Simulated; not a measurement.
# Convergence of a linear-scaling basis for random diamond-structure alloy of Si and Ge (64 atoms), part 2 of 3

Aim: test how closely localised support functions follow the reference on random diamond-structure alloy of Si and Ge (64 atoms), and at what cost. A setting counts as converged where the r.m.s. difference of forces stays under 1 % of the r.m.s. force.

Kohn-Sham DFT, PBE, PAW (set soft_2), plane waves.

The cell: 33 Si and 31 Ge. The host structure and its lattice constant were typed by rule, without a check against the phase diagram. The Brillouin zone is sampled at Γ only, in a cell whose shortest periodic width is 11 Å.

So far. Step 4 (Support functions medium): Forces differ from the reference by 0.11 meV/Å r.m.s., 0.19 % of their size, well within a tolerance of 1 %; the energy by -0.083 meV/atom. It took 4.2 times the reference's time (shared host, so rough). The two runs also began from different starting densities, which bears on cycles and time. Step 5 (Support functions low): Forces differ from the reference by 0.12 meV/Å r.m.s., 0.21 % of their size, well within a tolerance of 1 %; the energy by -0.082 meV/atom.

## Step 6: Support functions high

The cell is solved in localised support functions. Besides, the program derives a nominal cutoff of 420 eV for this run, against the reference's 750.

This step: Kohn-Sham DFT, PBE, PAW (set soft_2), localised support functions (high).

Contents of input.yaml:

```yaml
crystal:
  lattice:
    - [11.082, 0.0, 0.0]
    - [0.0, 11.082, 0.0]
    - [0.0, 0.0, 11.082]
  atoms:
    [... the 64 atom lines of step 2 ...]
kpoints:
  mp_grid: { grid: [1, 1, 1] }
hamiltonian:
  xc: pbe
scf:
  occupations: { method: gaussian, width: 0.025 }
  eigensolver: { kind: { support_functions: { accuracy: high } } }
  max_iter: 150
output:
  forces: true
  eigenvalues: true
```

Launch:

```console
> dft run input.yaml --threads 4 --pin off --max-ram 8192MiB --backend cpu --events-out ev --progress --plain --runs-dir out
```

The program printed:

```text
[...]
Crystal: 64 atoms, lattice volume = 1360.988 Å³
Basis set: ecut = 420 eV, 26745 PW (Γ), exchange–correlation on 150×150×150 points (8 copies of the dense FFT grid, shifted against one another)
Bands: 340, of which v1, the nominal top of the filled ones, is band 283 counted from 1 (282 counted from 0)
Symmetry: 1 space group operations
k-points: 1
[...]
SCF iter   1: F=—  HF=-154108.593981 eV  |F-HF|=—  |Δ(HF+E_count)|=         —  Δρ=3.73e-2  dr2=1.79e1  ethr=1.00e-1
[...]
SCF iter  15: F=—  HF=-154117.133355 eV  |F-HF|=—  |Δ(HF+E_count)|=   2.23e-5  Δρ=5.68e-7  dr2=3.37e-9  ethr=2.98e-12  κ⁻¹=4.3e-6(r=7)
SCF iter  16: F=-154117.133374 eV  HF=-154117.133374 eV  |F-HF|=3.51e-8  |Δ(HF+E_count)|=   1.86e-5  Δρ=7.62e-7  dr2=3.82e-9  ethr=1.00e-12
SCF 1 converged in 16 iterations: F = -154117.133618 eV  dr2 = 3.82e-9
[...]
SCF converged after 16 iterations
[...]
Free energy (F): -154117.133618 eV
[...]
Internal energy: -154117.133618 eV  (E = F + TS)
E sigma→0 (E₀):  -154117.133618 eV
Fermi energy:    7.718951 eV
[...]
Σ components = -154117.133618   (vs F -154117.133618, Δ=0.00e0)
--- Forces (eV/Å), atoms counted from 1 ---
  atom   1  Si    -0.01881158    -0.02366234    -0.00739026
  atom   2  Si    -0.04968351     0.06898054     0.06229507
  atom   3  Si     0.00984232    -0.02658961    -0.02661594
  atom   4  Ge     0.02128131    -0.16854836    -0.01607624
[...]
atom  64  Ge    -0.05347040     0.05430021     0.08654730
  max |Σ_I F_I| component: 1.83e-5 eV/Å
--- Band table (eV) ---
[...]
```

The job ended after 8.7 min (4 threads of Arm Neoverse N1, shared host; peak memory 5.1 GiB; 33 min of CPU time).

Keys that differ from the reference: basis.ecutwfc removed, support_functions.accuracy = "high" and scf.max_iter = 150.

Forces differ from the reference by 0.015 meV/Å r.m.s., 0.027 % of their size, well within a tolerance of 1 %; the energy by -0.081 meV/atom. It took 12 times the reference's time (shared host, so rough). The two runs also began from different starting densities, which bears on cycles and time.

## Step 7: Support functions medium, radius 4.02 Å

The radius confines each support function; a larger one gives more freedom and more work per atom. Besides, the program derives a nominal cutoff of 420 eV for this run, against the reference's 750.

This step: Kohn-Sham DFT, PBE, PAW (set soft_2), localised support functions (medium).

input.yaml, the sections that differ from step 6:

```yaml
scf:
  occupations: { method: gaussian, width: 0.025 }
  eigensolver: { kind: { support_functions: { accuracy: medium, radius: 4.02 } } }
  max_iter: 150
# crystal, kpoints, hamiltonian, output: as in step 6
```

The program printed:

```text
[...]
Crystal: 64 atoms, lattice volume = 1360.988 Å³
Basis set: ecut = 420 eV, 26745 PW (Γ), exchange–correlation on 150×150×150 points (8 copies of the dense FFT grid, shifted against one another)
Bands: 340, of which v1, the nominal top of the filled ones, is band 283 counted from 1 (282 counted from 0)
Symmetry: 1 space group operations
k-points: 1
[...]
SCF iter   1: F=—  HF=-154106.697410 eV  |F-HF|=—  |Δ(HF+E_count)|=         —  Δρ=3.74e-2  dr2=1.76e1  ethr=1.00e-1
[...]
SCF iter  12: F=—  HF=-154117.122302 eV  |F-HF|=—  |Δ(HF+E_count)|=   7.20e-4  Δρ=7.47e-6  dr2=3.49e-7  ethr=1.60e-10  κ⁻¹=1.5e-6(r=7)
SCF iter  13: F=-154117.122886 eV  HF=-154117.122886 eV  |F-HF|=6.70e-8  |Δ(HF+E_count)|=   5.84e-4  Δρ=1.54e-6  dr2=2.45e-8  ethr=6.16e-11
SCF 1 converged in 13 iterations: F = -154117.133726 eV  dr2 = 2.45e-8
[...]
SCF converged after 13 iterations
[...]
Free energy (F): -154117.133726 eV
[...]
Internal energy: -154117.133726 eV  (E = F + TS)
E sigma→0 (E₀):  -154117.133726 eV
Fermi energy:    7.719053 eV
[...]
Σ components = -154117.133726   (vs F -154117.133726, Δ=0.00e0)
--- Forces (eV/Å), atoms counted from 1 ---
  atom   1  Si    -0.01891993    -0.02389036    -0.00749129
  atom   2  Si    -0.04980891     0.06896059     0.06235854
  atom   3  Si     0.01002128    -0.02660975    -0.02644354
  atom   4  Ge     0.02123997    -0.16849646    -0.01614605
[...]
atom  64  Ge    -0.05348281     0.05430917     0.08642633
  max |Σ_I F_I| component: 4.63e-4 eV/Å
--- Band table (eV) ---
[...]
```

It took 3 min on 4 threads; peak memory 3.1 GiB.

Keys that differ from the reference: basis.ecutwfc removed, support_functions.accuracy = "medium", support_functions.radius = 4.02 and scf.max_iter = 150.

Forces differ from the reference by 0.14 meV/Å r.m.s., 0.25 % of their size, well within a tolerance of 1 %; the energy by -0.083 meV/atom. It took 3.9 times the reference's time (shared host, so rough). The two runs also began from different starting densities, which bears on cycles and time.

## Step 8: Support functions medium, radius 4.35 Å

The radius confines each support function; a larger one gives more freedom and more work per atom. Besides, the program derives a nominal cutoff of 420 eV for this run, against the reference's 750.

input.yaml, the sections that differ from step 7:

```yaml
scf:
  occupations: { method: gaussian, width: 0.025 }
  eigensolver: { kind: { support_functions: { accuracy: medium, radius: 4.35 } } }
  max_iter: 150
# crystal, kpoints, hamiltonian, output: as in step 7
```

The program printed:

```text
[...]
Crystal: 64 atoms, lattice volume = 1360.988 Å³
Basis set: ecut = 420 eV, 26745 PW (Γ), exchange–correlation on 150×150×150 points (8 copies of the dense FFT grid, shifted against one another)
Bands: 340, of which v1, the nominal top of the filled ones, is band 283 counted from 1 (282 counted from 0)
Symmetry: 1 space group operations
k-points: 1
[...]
SCF iter   1: F=—  HF=-154108.643838 eV  |F-HF|=—  |Δ(HF+E_count)|=         —  Δρ=3.74e-2  dr2=1.77e1  ethr=1.00e-1
[...]
SCF iter  12: F=—  HF=-154117.130947 eV  |F-HF|=—  |Δ(HF+E_count)|=   2.78e-4  Δρ=7.37e-6  dr2=3.78e-7  ethr=6.84e-11  κ⁻¹=2.0e-6(r=7)
SCF iter  13: F=-154117.130945 eV  HF=-154117.130946 eV  |F-HF|=8.54e-7  |Δ(HF+E_count)|=   8.21e-7  Δρ=4.58e-6  dr2=1.32e-7  ethr=6.68e-11
SCF 1 converged in 13 iterations: F = -154117.133728 eV  dr2 = 1.32e-7
[...]
SCF converged after 13 iterations
[...]
Free energy (F): -154117.133728 eV
[...]
Internal energy: -154117.133728 eV  (E = F + TS)
E sigma→0 (E₀):  -154117.133728 eV
Fermi energy:    7.719005 eV
[...]
Σ components = -154117.133728   (vs F -154117.133728, Δ=0.00e0)
--- Forces (eV/Å), atoms counted from 1 ---
  atom   1  Si    -0.01880683    -0.02363040    -0.00734501
  atom   2  Si    -0.04969739     0.06900163     0.06234800
  atom   3  Si     0.00996608    -0.02662840    -0.02664183
  atom   4  Ge     0.02129121    -0.16849579    -0.01613132
[...]
atom  64  Ge    -0.05346070     0.05425228     0.08664283
  max |Σ_I F_I| component: 6.40e-4 eV/Å
--- Band table (eV) ---
[...]
```

Run time: 3.5 min. Hardware: 4 threads; peak memory 3.5 GiB; 14 min of CPU time.

Keys that differ from the reference: basis.ecutwfc removed, support_functions.accuracy = "medium", support_functions.radius = 4.35 and scf.max_iter = 150.

Forces differ from the reference by 0.084 meV/Å r.m.s., 0.15 % of their size, well within a tolerance of 1 %; the energy by -0.083 meV/atom. It took 4.7 times the reference's time (shared host, so rough). The two runs also began from different starting densities, which bears on cycles and time.

## Step 9: Support functions medium, radius 4.64 Å

The radius confines each support function; a larger one gives more freedom and more work per atom. Besides, the program derives a nominal cutoff of 420 eV for this run, against the reference's 750.

input.yaml, the sections that differ from step 8:

```yaml
scf:
  occupations: { method: gaussian, width: 0.025 }
  eigensolver: { kind: { support_functions: { accuracy: medium, radius: 4.64 } } }
  max_iter: 150
# crystal, kpoints, hamiltonian, output: as in step 8
```

The program printed:

```text
[...]
Crystal: 64 atoms, lattice volume = 1360.988 Å³
Basis set: ecut = 420 eV, 26745 PW (Γ), exchange–correlation on 150×150×150 points (8 copies of the dense FFT grid, shifted against one another)
Bands: 340, of which v1, the nominal top of the filled ones, is band 283 counted from 1 (282 counted from 0)
Symmetry: 1 space group operations
k-points: 1
[...]
SCF iter   1: F=—  HF=-154108.769595 eV  |F-HF|=—  |Δ(HF+E_count)|=         —  Δρ=3.73e-2  dr2=1.77e1  ethr=1.00e-1
[...]
SCF iter  11: F=—  HF=-154117.132921 eV  |F-HF|=—  |Δ(HF+E_count)|=   1.09e-4  Δρ=8.49e-6  dr2=7.71e-7  ethr=3.90e-10  κ⁻¹=4.4e-7(r=7)
SCF iter  12: F=-154117.133003 eV  HF=-154117.133004 eV  |F-HF|=8.10e-7  |Δ(HF+E_count)|=   8.29e-5  Δρ=4.96e-6  dr2=1.98e-7  ethr=1.36e-10
SCF 1 converged in 12 iterations: F = -154117.133728 eV  dr2 = 1.98e-7
[...]
SCF converged after 12 iterations
[...]
Free energy (F): -154117.133728 eV
[...]
Internal energy: -154117.133728 eV  (E = F + TS)
E sigma→0 (E₀):  -154117.133728 eV
Fermi energy:    7.718986 eV
[...]
Σ components = -154117.133728   (vs F -154117.133728, Δ=0.00e0)
--- Forces (eV/Å), atoms counted from 1 ---
  atom   1  Si    -0.01880764    -0.02365591    -0.00739062
  atom   2  Si    -0.04968418     0.06896706     0.06229818
  atom   3  Si     0.00985555    -0.02661724    -0.02663445
  atom   4  Ge     0.02135047    -0.16843742    -0.01611662
[...]
atom  64  Ge    -0.05348527     0.05423293     0.08653694
  max |Σ_I F_I| component: 6.15e-4 eV/Å
--- Band table (eV) ---
[...]
```

Run time: 4.2 min. Hardware: 4 threads; peak memory 4 GiB.

Keys that differ from the reference: basis.ecutwfc removed, support_functions.accuracy = "medium", support_functions.radius = 4.64 and scf.max_iter = 150.

Forces differ from the reference by 0.059 meV/Å r.m.s., 0.10 % of their size, well within a tolerance of 1 %; the energy by -0.083 meV/atom. It took 5.6 times the reference's time (shared host, so rough). The two runs also began from different starting densities, which bears on cycles and time.

## Step 10: Support functions medium, radius 4.97 Å

The radius confines each support function; a larger one gives more freedom and more work per atom. Besides, the program derives a nominal cutoff of 420 eV for this run, against the reference's 750.

input.yaml, the sections that differ from step 9:

```yaml
scf:
  occupations: { method: gaussian, width: 0.025 }
  eigensolver: { kind: { support_functions: { accuracy: medium, radius: 4.97 } } }
  max_iter: 150
# crystal, kpoints, hamiltonian, output: as in step 9
```

The program printed:

```text
[...]
Crystal: 64 atoms, lattice volume = 1360.988 Å³
Basis set: ecut = 420 eV, 26745 PW (Γ), exchange–correlation on 150×150×150 points (8 copies of the dense FFT grid, shifted against one another)
Bands: 340, of which v1, the nominal top of the filled ones, is band 283 counted from 1 (282 counted from 0)
Symmetry: 1 space group operations
k-points: 1
[...]
SCF iter   1: F=—  HF=-154108.604211 eV  |F-HF|=—  |Δ(HF+E_count)|=         —  Δρ=3.73e-2  dr2=1.79e1  ethr=1.00e-1
[...]
SCF iter  12: F=—  HF=-154117.133451 eV  |F-HF|=—  |Δ(HF+E_count)|=   3.37e-5  Δρ=7.74e-6  dr2=4.33e-7  ethr=9.08e-11  κ⁻¹=1.5e-6(r=7)
SCF iter  13: F=-154117.133449 eV  HF=-154117.133450 eV  |F-HF|=7.19e-7  |Δ(HF+E_count)|=   8.91e-7  Δρ=4.31e-6  dr2=1.21e-7  ethr=7.65e-11
SCF 1 converged in 13 iterations: F = -154117.133728 eV  dr2 = 1.21e-7
[...]
SCF converged after 13 iterations
[...]
Free energy (F): -154117.133728 eV
[...]
Internal energy: -154117.133728 eV  (E = F + TS)
E sigma→0 (E₀):  -154117.133728 eV
Fermi energy:    7.718995 eV
[...]
Σ components = -154117.133728   (vs F -154117.133728, Δ=0.00e0)
--- Forces (eV/Å), atoms counted from 1 ---
  atom   1  Si    -0.01881438    -0.02366156    -0.00738603
  atom   2  Si    -0.04969869     0.06896980     0.06228997
  atom   3  Si     0.00986571    -0.02659809    -0.02662427
  atom   4  Ge     0.02133110    -0.16845022    -0.01612604
[...]
atom  64  Ge    -0.05347419     0.05422680     0.08656099
  max |Σ_I F_I| component: 5.70e-4 eV/Å
--- Band table (eV) ---
[...]
```

Wall time 5.3 min (4 threads); peak memory 4.5 GiB; 21 min of CPU time.

Keys that differ from the reference: basis.ecutwfc removed, support_functions.accuracy = "medium", support_functions.radius = 4.97 and scf.max_iter = 150.

Forces differ from the reference by 0.053 meV/Å r.m.s., 0.093 % of their size, well within a tolerance of 1 %; the energy by -0.083 meV/atom. It took 7.1 times the reference's time (shared host, so rough). The two runs also began from different starting densities, which bears on cycles and time.

## Step 11: Support functions medium, radius 5.59 Å

The radius confines each support function; a larger one gives more freedom and more work per atom. Besides, the program derives a nominal cutoff of 420 eV for this run, against the reference's 750.

input.yaml, the sections that differ from step 10:

```yaml
scf:
  occupations: { method: gaussian, width: 0.025 }
  eigensolver: { kind: { support_functions: { accuracy: medium, radius: 5.59 } } }
  max_iter: 150
# crystal, kpoints, hamiltonian, output: as in step 10
```

The program printed:

```text
[...]
Crystal: 64 atoms, lattice volume = 1360.988 Å³
Basis set: ecut = 420 eV, 26745 PW (Γ), exchange–correlation on 150×150×150 points (8 copies of the dense FFT grid, shifted against one another)
Bands: 340, of which v1, the nominal top of the filled ones, is band 283 counted from 1 (282 counted from 0)
Symmetry: 1 space group operations
k-points: 1
[...]
SCF iter   1: F=—  HF=-154108.582966 eV  |F-HF|=—  |Δ(HF+E_count)|=         —  Δρ=3.75e-2  dr2=1.83e1  ethr=1.00e-1
[...]
SCF iter  12: F=—  HF=-154117.133678 eV  |F-HF|=—  |Δ(HF+E_count)|=   6.47e-6  Δρ=6.89e-6  dr2=3.23e-7  ethr=7.44e-11  κ⁻¹=1.3e-6(r=7)
SCF iter  13: F=-154117.133683 eV  HF=-154117.133683 eV  |F-HF|=4.66e-8  |Δ(HF+E_count)|=   4.59e-6  Δρ=1.15e-6  dr2=1.38e-8  ethr=5.70e-11
SCF 1 converged in 13 iterations: F = -154117.133729 eV  dr2 = 1.38e-8
[...]
SCF converged after 13 iterations
[...]
Free energy (F): -154117.133729 eV
[...]
Internal energy: -154117.133729 eV  (E = F + TS)
E sigma→0 (E₀):  -154117.133729 eV
Fermi energy:    7.719003 eV
[...]
Σ components = -154117.133729   (vs F -154117.133729, Δ=0.00e0)
--- Forces (eV/Å), atoms counted from 1 ---
  atom   1  Si    -0.01881139    -0.02366577    -0.00738852
  atom   2  Si    -0.04969561     0.06897391     0.06228930
  atom   3  Si     0.00985938    -0.02658236    -0.02661319
  atom   4  Ge     0.02133028    -0.16843629    -0.01612409
[...]
atom  64  Ge    -0.05346923     0.05421988     0.08654359
  max |Σ_I F_I| component: 5.49e-4 eV/Å
--- Band table (eV) ---
[...]
```

Wall time 9.7 min (4 threads); peak memory 5.7 GiB; 39 min of CPU time.

Keys that differ from the reference: basis.ecutwfc removed, support_functions.accuracy = "medium", support_functions.radius = 5.59 and scf.max_iter = 150.

Forces differ from the reference by 0.053 meV/Å r.m.s., 0.092 % of their size, well within a tolerance of 1 %; the energy by -0.083 meV/atom. It took 13 times the reference's time (shared host, so rough). The two runs also began from different starting densities, which bears on cycles and time.

## Step 12: Support functions medium, radius 6.21 Å

The radius confines each support function; a larger one gives more freedom and more work per atom. Besides, the program derives a nominal cutoff of 420 eV for this run, against the reference's 750.

input.yaml, the sections that differ from step 11:

```yaml
scf:
  occupations: { method: gaussian, width: 0.025 }
  eigensolver: { kind: { support_functions: { accuracy: medium, radius: 6.21 } } }
  max_iter: 150
# crystal, kpoints, hamiltonian, output: as in step 11
```

The program printed:

```text
[...]
Crystal: 64 atoms, lattice volume = 1360.988 Å³
Basis set: ecut = 420 eV, 26745 PW (Γ), exchange–correlation on 150×150×150 points (8 copies of the dense FFT grid, shifted against one another)
Bands: 340, of which v1, the nominal top of the filled ones, is band 283 counted from 1 (282 counted from 0)
Symmetry: 1 space group operations
k-points: 1
[...]
SCF iter   1: F=—  HF=-154108.658496 eV  |F-HF|=—  |Δ(HF+E_count)|=         —  Δρ=3.75e-2  dr2=1.84e1  ethr=1.00e-1
[...]
SCF iter  12: F=—  HF=-154117.133723 eV  |F-HF|=—  |Δ(HF+E_count)|=   1.02e-6  Δρ=5.45e-6  dr2=2.05e-7  ethr=7.95e-11  κ⁻¹=1.2e-6(r=7)
SCF iter  13: F=-154117.133723 eV  HF=-154117.133724 eV  |F-HF|=5.40e-8  |Δ(HF+E_count)|=   7.68e-7  Δρ=1.18e-6  dr2=1.26e-8  ethr=3.61e-11
SCF 1 converged in 13 iterations: F = -154117.133729 eV  dr2 = 1.26e-8
[...]
SCF converged after 13 iterations
[...]
Free energy (F): -154117.133729 eV
[...]
Internal energy: -154117.133729 eV  (E = F + TS)
E sigma→0 (E₀):  -154117.133729 eV
Fermi energy:    7.719003 eV
[...]
Σ components = -154117.133729   (vs F -154117.133729, Δ=0.00e0)
--- Forces (eV/Å), atoms counted from 1 ---
  atom   1  Si    -0.01881086    -0.02366566    -0.00738859
  atom   2  Si    -0.04969569     0.06897350     0.06228875
  atom   3  Si     0.00985790    -0.02658188    -0.02661302
  atom   4  Ge     0.02133163    -0.16843669    -0.01612379
[...]
atom  64  Ge    -0.05346789     0.05421982     0.08654343
  max |Σ_I F_I| component: 5.51e-4 eV/Å
--- Band table (eV) ---
[...]
```

Wall time 15 min (4 threads); peak memory 7 GiB.

Keys that differ from the reference: basis.ecutwfc removed, support_functions.accuracy = "medium", support_functions.radius = 6.21 and scf.max_iter = 150.

Forces differ from the reference by 0.053 meV/Å r.m.s., 0.092 % of their size, well within a tolerance of 1 %; the energy by -0.083 meV/atom. It took 21 times the reference's time (shared host, so rough). The two runs also began from different starting densities, which bears on cycles and time.

(Continued in part 3 of 3.)

[Logs are printed without paths, hosts, clocks, repeated set-up lines and the standing remarks that a program may print on its own settings, such as how far it seeks lower states.]

[Hosts, paths, dates, database ids (printed as entryN), source tags and the programs' standing remarks are cut or masked in the printed files.]
